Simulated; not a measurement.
# PtC (model cell, started as CsCl type): phonon inputs changed

Aim: a phonon run on PtC (model cell, started as CsCl type) at the usual settings, then tests of other inputs against it.

Method: DFT PBEsol, scalar-relativistic, plane waves, PAW.

The structure was built from a prototype and need not be the compound's stable phase.

## (1) Starting point

The structure is cubic, space group Pm-3m (No. 221). The conventional cell has a = 2.771 Å, b = 2.771 Å, c = 2.771 Å, α = 90.00°, β = 90.00°, γ = 90.00°. Nearest to Pt lie 8 C at 2.40 Å. Nearest to C lie 8 Pt at 2.40 Å. Farther neighbours are not listed.

## (2) Modes at Γ

The cell comes from relaxations at this level that are not shown. The zone centre comes first: it holds the modes that light can see, as far as symmetry allows. No field response is asked, since the mesh shows no gap.

input.yaml

```yaml
crystal:
  lattice:
    - [2.7712460625, 0.0, 0.0]
    - [0.0, 2.7712460625, 0.0]
    - [0.0, 0.0, 2.7712460625]
  atoms:
    - { symbol: Pt, position: [0.0, 0.0, 0.0] }
    - { symbol: C, position: [0.5, 0.5, 0.5] }
kpoints:
  mp_grid: { grid: [16, 16, 16] }
hamiltonian:
  xc: pbesol
scf:
  occupations: { method: methfessel_paxton, width: 0.15 }
output:
  eigenvalues: true
phonons:
  method: dfpt
```

The run is started by

```sh
$ dft run input.yaml --threads 4 --pin off --max-ram 7168MiB --backend cpu --events-out ev --progress --plain --runs-dir out
```

Numbers of over 12 decimals in the logs are rounded to 6 here.

The log of the run:

```text
Engine: dft, aarch64-unknown-linux-gnu
Pseudopotentials: kind: paw
Pseudopotential: Pt, paw, valence charge 18, recommended cutoff 420 eV (normal), Pt.paw
Pseudopotential: C, paw, valence charge 4, recommended cutoff 420 eV (normal), C.paw
Functional definition: PBEsol
  exchange = pbesol_x
  correlation = pbesol_c
Crystal: 2 atoms, lattice volume = 21.283 Å³
Basis set: ecut = 420 eV, 437 PW (Γ), exchange–correlation on 40×40×40 points (8 copies of the dense FFT grid, shifted against one another)
Bands: 15, of which v1, the nominal top of the filled ones, is band 11 counted from 1 (10 counted from 0)
Symmetry: 48 space group operations
k-points: 405 of 4096 (irreducible under 8 space group operations, time reversal used)
Non-local potential: Pt, projectors of the file, l = 0: 3, l = 1: 2, l = 2: 2, l = 3: 1
Non-local potential: C, projectors of the file, l = 0: 2, l = 1: 2, l = 2: 1
PAW form: soft (Blöchl's): semilocal exchange-correlation on the pseudo side does not see the compensation charge
PAW frozen core: Pt, regenerated for the run's functional, and the local potential with it (the file was generated under x = pbe(κ = 0.804, μ = 0.219515), c = pbe(β = 0.066725))
PAW frozen core: C, regenerated for the run's functional, and the local potential with it (the file was generated under x = pbe(κ = 0.804, μ = 0.219515), c = pbe(β = 0.066725))
PAW one-centre angular grid: Pt, 590 points (default); XC on 64 Gauss nodes
PAW one-centre angular grid: C, 110 points (default); XC on 64 Gauss nodes
Initial density: superposition of atomic densities (neutral atoms: chi_scale 0, normalization atom), corrected by the library's trained network
Initial wavefunctions: pseudopotential atomic-orbital guess
Functional: x = pbesol(κ = 0.804, μ = 0.123457), c = pbesol(β = 0.046)
SCF iter   1: F=—  HF=-12626.658241 eV  |F-HF|=—  |Δ(HF+E_count)|=         —  Δρ=9.17e-3  dr2=9.78e-3  ethr=1.77e-3  ⟨swp⟩=4.7  Hψ=27356  notcnv=0
preconditioner: auto → none  [metal: Δε(μ)=0.004 eV  Ē_g=10.822 eV  σ=0.150 eV  W_gap=0.02  n_scr=6 (ndim 8)  ℏωp=30.1 eV  f_vac=0.000  D(μ)=1.29/eV (n_scr^D=18)  sad-step TF]
SCF iter   2: F=—  HF=-12626.656877 eV  |F-HF|=—  |Δ(HF+E_count)|=   1.36e-3  S|Δr|=    0.00e0  Δρ=5.23e-3  dr2=3.43e-3  ethr=4.44e-5  ⟨swp⟩=2.1  Hψ=11607  notcnv=0
SCF iter   3: F=—  HF=-12626.655886 eV  |F-HF|=—  |Δ(HF+E_count)|=   9.91e-4  S|Δr|=    0.00e0  Δρ=4.00e-4  dr2=2.38e-5  ethr=1.56e-5  ⟨swp⟩=2.0  Hψ=8710  notcnv=0
SCF iter   4: F=—  HF=-12626.655880 eV  |F-HF|=—  |Δ(HF+E_count)|=   6.24e-6  S|Δr|=    0.00e0  Δρ=8.16e-5  dr2=1.03e-6  ethr=1.08e-7  ⟨swp⟩=2.1  Hψ=9002  notcnv=0
SCF iter   5: F=—  HF=-12626.655883 eV  |F-HF|=—  |Δ(HF+E_count)|=   3.24e-6  S|Δr|=    0.00e0  Δρ=8.42e-6  dr2=7.13e-9  ethr=4.66e-9  ⟨swp⟩=2.0  Hψ=9814  notcnv=0
SCF iter   6: F=—  HF=-12626.655883 eV  |F-HF|=—  |Δ(HF+E_count)|=  5.57e-10  S|Δr|=    0.00e0  Δρ=6.99e-7  dr2=7.17e-11  ethr=3.24e-11  ⟨swp⟩=2.3  Hψ=10664  notcnv=0
SCF iter   7: F=-12626.655883 eV  HF=-12626.655883 eV  |F-HF|=1.09e-11  |Δ(HF+E_count)|=  1.09e-11  S|Δr|=    0.00e0  Δρ=4.25e-8  dr2=2.05e-13  ethr=1.00e-12  ⟨swp⟩=5.1  Hψ=24172  notcnv=0
SCF 1 converged in 7 iterations: F = -12626.655883 eV  dr2 = 2.05e-13
  greatest PAW one-centre occupation: 1.000 electrons in one spin orbital (limit 2), on the Pt atom at site 0 (counted from 0), in its partial waves of l = 0
DFPT response loops at Γ: preconditioner auto → Kerker (q_TF=auto, 2.743 Å⁻¹) (partly filled bands, converged f_vac=0.000); β = 1.00, the filter's whole step (`scf.mixing.beta` (0.50) is not read by the response loops under this deck's `scf.mixing.preconditioner`; to damp them name `kerker` or `kerker_dos`, under which they read `scf.mixing.beta`, and type it under 1.00, their step now; both keys bind the ground state too); Broyden in place of MSR1
SCF converged after 7 iterations
Stability not checked: this state was not tested for a lower state beside it, because cold or Methfessel-Paxton smearing, or corrected tetrahedra, fill the levels in a way that the test cannot read (fill_not_monotonic; see scf.lower_state_search)
Free energy (F): -12626.655883 eV
Harris-Foulkes:  -12626.655883 eV  (|F-HF|=1.09e-11)
Internal energy: -12626.657855 eV  (E = F + TS)
E sigma→0 (E₀):  -12626.656376 eV
Entropy (-TS):   0.001972 eV (0.986 meV/atom)
Fermi energy:    20.635853 eV
--- Per-component energies (eV) ---
  E_band       = -138.714589
  E_kinetic    = 718.792730
  E_local      = -1674.354255  (includes V_loc(G=0)·N_el)
  E_nonlocal   = 231.116714
  E_hartree    = 620.711833
  E_xc         = -306.713284
  E_vxc        = -360.016452  (∫ρ·V_xc dr)
  E_paw        = -9410.215440  (= ΣΔE_a)
  E_vpaw       = -295.677163  (= ΣTr[D̂ρ^β])
  E_aug_tail   = 0.000150  (compensation charges beyond the density's cutoff)
  E_ewald      = -2806.304384
  E_core_change = 0.308082  (= ΣΔE_core)
  E_smearing   = 0.001972  (= −TS)
  E_closure    = 0.000000  (closes the sum)
  Σ components = -12626.655883   (vs F -12626.655883, Δ=0.00e0)
--- Band table (eV; the first three rows and the last of 405) ---
  k-point 0: bands = [... 7 lower, 18.7888, 18.7888, 18.7888, 20.4175, 20.4175, 20.4175, 25.0119, 36.4094]
  k-point 1: bands = [... 7 lower, 18.4820, 18.4820, 18.7974, 20.1515, 20.7525, 20.7525, 25.2698, 36.0872]
  k-point 2: bands = [... 7 lower, 17.8992, 17.8992, 18.8220, 19.5781, 21.4195, 21.4195, 25.8621, 35.2988]
  k-point 404: bands = [... 7 lower, 12.6434, 20.4878, 20.4878, 24.6858, 24.6858, 24.6858, 26.0479, 26.0479]
--- Phonons (Γ-DFPT): 2 representative perturbations + reference, on 405 of 4096 k-points (Σ response iterations 7) ---
  k mesh reduced under 8 symmetry operations, with k and −k counted as one. Each operation leaves every solved perturbation unchanged. A smaller set is not used because it would not reduce the number of displacements times k-points to solve
  ASR residual: 3.084e-5 → 0.000e0 eV/Å²; symmetrization residual: 1.220e-6 eV/Å²
  ASR residual per site (eV/Å²): 3.08e-5 4.14e-7
  Γ frequencies (cm⁻¹): -273.79 -273.79 -273.79 0.00 0.00 0.00
  non-analytic LO–TO correction: not included (Born effective charges unavailable; polar crystals: no LO–TO splitting at Γ)
```

Run time: 7.6 s. Hardware: 4 threads of Arm Neoverse V2, shared host; peak memory 0.63 GiB.

Reading the cycles: dr2 is the Hartree energy of the density residual (eV), the measure of convergence; HF is the Harris–Foulkes estimate of the energy, which meets the free energy F at convergence.

Numbers from this step:

* volume per atom: 10.64 Å³
* gap on the k-mesh: 0 eV
* sum-rule residual before enforcement: 3.08e-5 eV/Å²
* point group: m-3m
* highest optical mode at the zone centre (no LO-TO term): -273.8 cm⁻¹
* lowest optical zone-centre mode: -273.8 cm⁻¹

Patterns of degenerate modes are one choice out of their space. Modes at Γ, with each element's share of the kinetic energy (negative means imaginary):

```
mode  frequency (cm⁻¹)  symmetry  Pt %  C %
   1            -273.8       T1u     6   94
   2            -273.8       T1u     6   94
   3            -273.8       T1u     6   94
   4               0.0  acoustic    94    6
   5               0.0  acoustic    94    6
   6               0.0  acoustic    94    6
```

Displacements in mode 3 (-273.8 cm⁻¹), the largest set to 1:
```
Pt1  0.00 -0.01 -0.06
C2   0.00  0.16  1.00
```

Before it was imposed, the acoustic sum rule was missed by 3.1e-5 eV/Å². Small misses are needed for a sound result but don't prove that mesh and cutoff are converged. The lowest optical mode is imaginary, 273.8i cm⁻¹, so the energy falls along it.

## (3) The dispersion

Stability and thermal properties need the whole zone. Linear response on a 4×4×4 q mesh gives force constants as far as a supercell of that size would.

Changes to input.yaml since step 2:

```diff
@@ -18 +18,8 @@
   method: dfpt
+  qmesh: [4, 4, 4]
+  temperatures: { t_max: 1000, t_step: 50 }
+  qpath:
+    path:
+      - [[0.0, 0.0, 0.0], [0.0, 0.5, 0.0], [0.5, 0.5, 0.0], [0.0, 0.0, 0.0], [0.5, 0.5, 0.5], [0.0, 0.5, 0.0]]
+      - [[0.5, 0.5, 0.5], [0.5, 0.5, 0.0]]
+    npoints: 10
```

The log of the run:

```text
[...]
Crystal: 2 atoms, lattice volume = 21.283 Å³
Basis set: ecut = 420 eV, 437 PW (Γ), exchange–correlation on 40×40×40 points (8 copies of the dense FFT grid, shifted against one another)
Bands: 15, of which v1, the nominal top of the filled ones, is band 11 counted from 1 (10 counted from 0)
Symmetry: 48 space group operations
k-points: 165 of 4096
[...]
SCF iter   1: F=—  HF=-12626.658239 eV  |F-HF|=—  |Δ(HF+E_count)|=         —  Δρ=9.17e-3  dr2=9.78e-3  ethr=1.77e-3  ⟨swp⟩=4.7  Hψ=11153  notcnv=0
[...]
SCF iter   7: F=-12626.655883 eV  HF=-12626.655883 eV  |F-HF|=3.64e-12  |Δ(HF+E_count)|=  9.09e-12  S|Δr|=    0.00e0  Δρ=4.17e-8  dr2=2.00e-13  ethr=1.00e-12  ⟨swp⟩=5.2  Hψ=9870  notcnv=0
SCF 1 converged in 7 iterations: F = -12626.655883 eV  dr2 = 2.00e-13
[...]
iter 1 solved again at ethr=6.14e-9 eV; its pass at ethr=3.10e-3 eV (dr2=1.35e-6 eV) is discarded
[...]
SCF iter   3: F=-12626.655883 eV  HF=-12626.655883 eV  |F-HF|=1.27e-11  |Δ(HF+E_count)|=  3.64e-12  S|Δr|=    0.00e0  Δρ=1.48e-7  dr2=6.75e-12  ethr=1.00e-12  ⟨swp⟩=2.9  Hψ=5730  notcnv=0
SCF 2 converged in 3 iterations: F = -12626.655883 eV  dr2 = 6.75e-12
phonons: the bands overlap, so this run is a metal and interpolates without the dipole-dipole term. If the crystal is really an insulator or semiconductor, its LO-TO splitting is missing
NSCF: frozen V_eff on 165 k-points
WARN: eigensolver did not converge in 2 slots of this pass, the one above among them; of largest residual over every band (k=9): 1 band(s) unlocked (lowest unlocked band 14, counted from 0; max residual 2.71e-6 eV among the unlocked bands, 2.71e-6 eV over every band); of lowest unlocked band (k=1): band 14
[...]
DFPT response loops at q = (0, 0, 0) (fractional): preconditioner auto → Kerker (q_TF=auto, 2.743 Å⁻¹) (partly filled bands, converged f_vac=0.000); β = 1.00, the filter's whole step (`scf.mixing.beta` (0.50) is not read by the response loops under this deck's `scf.mixing.preconditioner`; to damp them name `kerker` or `kerker_dos`, under which they read `scf.mixing.beta`, and type it under 1.00, their step now; both keys bind the ground state too); Broyden in place of MSR1
[...]
SCF converged after 7 iterations
[...]
Free energy (F): -12626.655883 eV
[...]
Internal energy: -12626.657855 eV  (E = F + TS)
E sigma→0 (E₀):  -12626.656376 eV
Entropy (-TS):   0.001972 eV (0.986 meV/atom)
Fermi energy:    20.635853 eV
[...]
--- Band table (eV; the first three rows and the last of 165) ---
  k-point 0: bands = [... 7 lower, 18.7888, 18.7888, 18.7888, 20.4175, 20.4175, 20.4175, 25.0119, 36.4094]
  k-point 1: bands = [... 7 lower, 18.4820, 18.4820, 18.7974, 20.1515, 20.7525, 20.7525, 25.2698, 36.0872]
  k-point 2: bands = [... 7 lower, 17.8992, 17.8992, 18.8220, 19.5781, 21.4195, 21.4195, 25.8621, 35.2988]
  k-point 164: bands = [... 7 lower, 12.6434, 20.4878, 20.4878, 24.6858, 24.6858, 24.6858, 26.0479, 26.0479]
--- Phonons (Γ-DFPT): 2 representative perturbations + reference (Σ response iterations 7) ---
  ASR residual: 3.272e-5 → 0.000e0 eV/Å²; symmetrization residual: 1.113e-6 eV/Å²
  ASR residual per site (eV/Å²): 3.27e-5 3.09e-6
  Γ frequencies (cm⁻¹): -273.79 -273.79 -273.79 0.00 0.00 0.00
--- Phonons (arbitrary-q DFPT): 10 irreducible q on the 4×4×4 mesh ---
  q = [0.0000, 0.0000, 0.0000] (star 1, of the zone-centre solve; hermiticity 7.13e-7, symmetrization 1.59e-12): -273.79 -273.79 -273.79 -0.00 -0.00 0.00
  q = [0.0000, 0.0000, 0.2500] (star 6, 4 solved perturbations in 4032 linear systems a pass and spin channel, the states on 1296 of 4096 k-point pairs; hermiticity 1.37e-7, symmetrization 2.30e-12): -255.99 -255.99 -111.47 12.63 12.63 160.95
[...]
q = [0.0000, 0.2500, -0.5000] (star 12, 6 solved perturbations on 1296 of 4096 k-point pairs; hermiticity 3.75e-7, symmetrization 2.54e-8): -260.52 -203.91 -9.64 82.76 136.97 229.58
[...]
sum rule: each row above includes the acoustic sum rule's correction from the zone centre's row sums; it moved no ω² by more than (0.26 cm⁻¹)²
  mesh force constants: q→R imaginary residual 1.39e-18; ASR residual 3.272e-5 → 0.000e0 eV/Å²; symmetrization residual 5.329e-15 eV/Å²
  interpolated dispersion: 62 rows × 6 modes
  density of states and harmonic sums: on the 24×24×24 q-mesh, interpolated from the force constants of a 4×4×4 supercell (no non-analytic term)
  largest difference from the sums on the solved wave vectors: F 1.10e-1 eV, S 1.43e-4 and C_V 3.58e-5 eV/K
  zero-point energy: 0.021629 eV/cell   skipped modes (ω ≤ 0): 1248, of them read as no rigid motion or as one in doubt: 1245 (2.656e0 modes/cell left out, lowest -283.02 cm⁻¹)   left out of the sums: 4.43e-1 of the cell's modes: C_V's classical limit lies that fraction below 3 k_B per atom; for a crystal, a wire or a layer, F and S can be off by more, and a phonons.interpolated_qmesh denser along its periods is the remedy for the sampling
```

Elapsed: 3.9 min, on 4 threads; peak memory 2 GiB; 15 min of CPU time.

Numbers from this step:

```
sum-rule residual before enforcement                    : 3.27e-5 eV/Å²
lowest frequency on the path                            : -282.6 cm⁻¹
highest frequency on the path or at a solved wavevector : 343.5 cm⁻¹
lowest mode on the q mesh (acoustic modes at Γ apart)   : -278.2 cm⁻¹
```

Frequencies (cm⁻¹) solved at each irreducible wavevector; negative means imaginary. Frequencies by wavevector, by row:

```csv
q in reciprocal lattice units,star,mode 1,mode 2,mode 3,mode 4,mode 5,mode 6
0 0 0,1,-273.8,-273.8,-273.8,0,0,0
0 0 0.25,6,-256,-256,-111.5,12.6,12.6,160.9
0 0 -0.5,3,-244.1,-244.1,29.8,29.8,147.2,343.5
0 0.25 0.25,12,-246.5,-198.6,-107,-17.8,91.5,158.3
0 0.25 -0.5,12,-260.5,-203.9,-9.6,82.8,137,229.6
0 -0.5 -0.5,3,-278.2,-52.1,-13.7,-13.7,141.2,141.2
0.25 0.25 0.25,8,-177,-177,-132.4,76,76,112.6
0.25 0.25 -0.5,12,-216.1,-172.8,64.3,68,126.7,204.3
0.25 -0.5 -0.5,6,-260.4,-185.8,-185.8,79.9,130.3,130.3
-0.5 -0.5 -0.5,1,-70.6,-70.6,-70.6,147.8,147.8,147.8
```

Symmetry leaves 10 wavevectors to solve. The lowest mode among them, the acoustic zeros apart, lies at q = (0, -0.5, -0.5) and is imaginary, 278.2i cm⁻¹, so the energy falls along it. Between them the interpolated path dips to 283i cm⁻¹.

## (4) Test: the unrelaxed cell

The change under test: the unrelaxed cell. Away from rest the second derivatives are not those of a minimum. Against the base run the input also has a 2×2×2 q mesh and a cap on SCF iterations.

Changes to input.yaml since step 3:

```diff
@@ -2,5 +2,5 @@
   lattice:
-    - [2.7712460625, 0.0, 0.0]
-    - [0.0, 2.7712460625, 0.0]
-    - [0.0, 0.0, 2.7712460625]
+    - [2.55189, 0.0, 0.0]
+    - [0.0, 2.55189, 0.0]
+    - [0.0, 0.0, 2.55189]
   atoms:
@@ -14,2 +14,3 @@
   occupations: { method: methfessel_paxton, width: 0.15 }
+  max_iter: 70
 output:
@@ -18,3 +19,3 @@
   method: dfpt
-  qmesh: [4, 4, 4]
+  qmesh: [2, 2, 2]
   temperatures: { t_max: 1000, t_step: 50 }
```

The log of the run:

```text
[...]
Crystal: 2 atoms, lattice volume = 16.618 Å³
Basis set: ecut = 420 eV, 341 PW (Γ), exchange–correlation on 36×36×36 points (8 copies of the dense FFT grid, shifted against one another)
Bands: 15, of which v1, the nominal top of the filled ones, is band 11 counted from 1 (10 counted from 0)
Symmetry: 48 space group operations
k-points: 165 of 4096
[...]
SCF iter   1: F=—  HF=-12625.280490 eV  |F-HF|=—  |Δ(HF+E_count)|=         —  Δρ=1.18e-2  dr2=2.30e-2  ethr=1.77e-3  ⟨swp⟩=4.9  Hψ=12016  notcnv=0
[...]
SCF iter   7: F=-12625.275490 eV  HF=-12625.275490 eV  |F-HF|=1.82e-12  |Δ(HF+E_count)|=  1.64e-11  S|Δr|=    0.00e0  Δρ=2.65e-7  dr2=3.42e-12  ethr=1.00e-12  ⟨swp⟩=4.5  Hψ=12544  notcnv=0
SCF 1 converged in 7 iterations: F = -12625.275490 eV  dr2 = 3.42e-12
[...]
SCF iter   1: F=—  HF=-12625.275489 eV  |F-HF|=—  |Δ(HF+E_count)|=         —  Δρ=3.15e-7  dr2=9.69e-12  ethr=4.25e-9  ⟨swp⟩=3.6  Hψ=19578  notcnv=0
eigensolver tolerance schedule: the retry pair's looser diagonalisation over-reported the residual by 96608.57 of it (diagonalisation noise at 0.15 of the residual, at the tolerance the schedule requests for it); recorded, not acted on — ethr = c·dr2/N_el stays at c = 1.0e-1
[...]
SCF iter   2: F=-12625.275490 eV  HF=-12625.275490 eV  |F-HF|=3.64e-12  |Δ(HF+E_count)|=   1.27e-7  S|Δr|=    0.00e0  Δρ=1.58e-7  dr2=1.16e-12  ethr=1.00e-12  ⟨swp⟩=5.3  Hψ=9532  notcnv=0
SCF 2 converged in 2 iterations: F = -12625.275490 eV  dr2 = 1.16e-12
[...]
SCF converged after 7 iterations
[...]
Free energy (F): -12625.275490 eV
[...]
Internal energy: -12625.274509 eV  (E = F + TS)
E sigma→0 (E₀):  -12625.275244 eV
Entropy (-TS):   -0.000981 eV (-0.490 meV/atom)
Fermi energy:    28.453239 eV
[...]
--- Band table (eV; the first three rows and the last of 165) ---
  k-point 0: bands = [... 7 lower, 25.8912, 25.8912, 25.8912, 27.3221, 27.3221, 27.3221, 35.6399, 45.4738]
  k-point 1: bands = [... 7 lower, 25.3403, 25.3403, 25.9050, 27.0958, 27.9038, 27.9038, 35.8471, 44.8575]
  k-point 2: bands = [... 7 lower, 24.4529, 24.4529, 25.9443, 26.5743, 28.8863, 28.8863, 36.3484, 43.5314]
  k-point 164: bands = [... 7 lower, 19.6331, 28.4571, 28.4571, 33.7217, 33.7217, 33.7217, 34.1668, 34.1668]
[...]
ASR residual: 1.356e-4 → 0.000e0 eV/Å²; symmetrization residual: 8.537e-8 eV/Å²
  ASR residual per site (eV/Å²): 1.36e-4 2.69e-6
  Γ frequencies (cm⁻¹): 0.00 0.00 0.00 344.51 344.51 344.51
--- Phonons (arbitrary-q DFPT): 4 irreducible q on the 2×2×2 mesh ---
[...]
interpolated dispersion: 62 rows × 6 modes
[...]
zero-point energy: 0.113491 eV/cell   skipped modes (ω ≤ 0): 3   left out of the sums: 3.62e-5 of the cell's modes: C_V's classical limit lies that fraction below 3 k_B per atom; for a crystal, a wire or a layer, F and S can be off by more, and a phonons.interpolated_qmesh denser along its periods is the remedy for the sampling
```

Wall time 35 s (4 threads); peak memory 0.76 GiB.

The run finished. A setting was moved off its sound value on purpose, so it serves as a test and not as the result.

The fault put into the input: phonons at the unrelaxed input cell.

(Part 1 of 2 ends here.)

[Logs are printed without paths, hosts, clocks, repeated set-up lines and the standing remarks that a program may print on its own settings, such as how far it seeks lower states.]

[Hosts, paths, dates, database ids (printed as entryN), source tags and the programs' standing remarks are cut or masked in the printed files.]
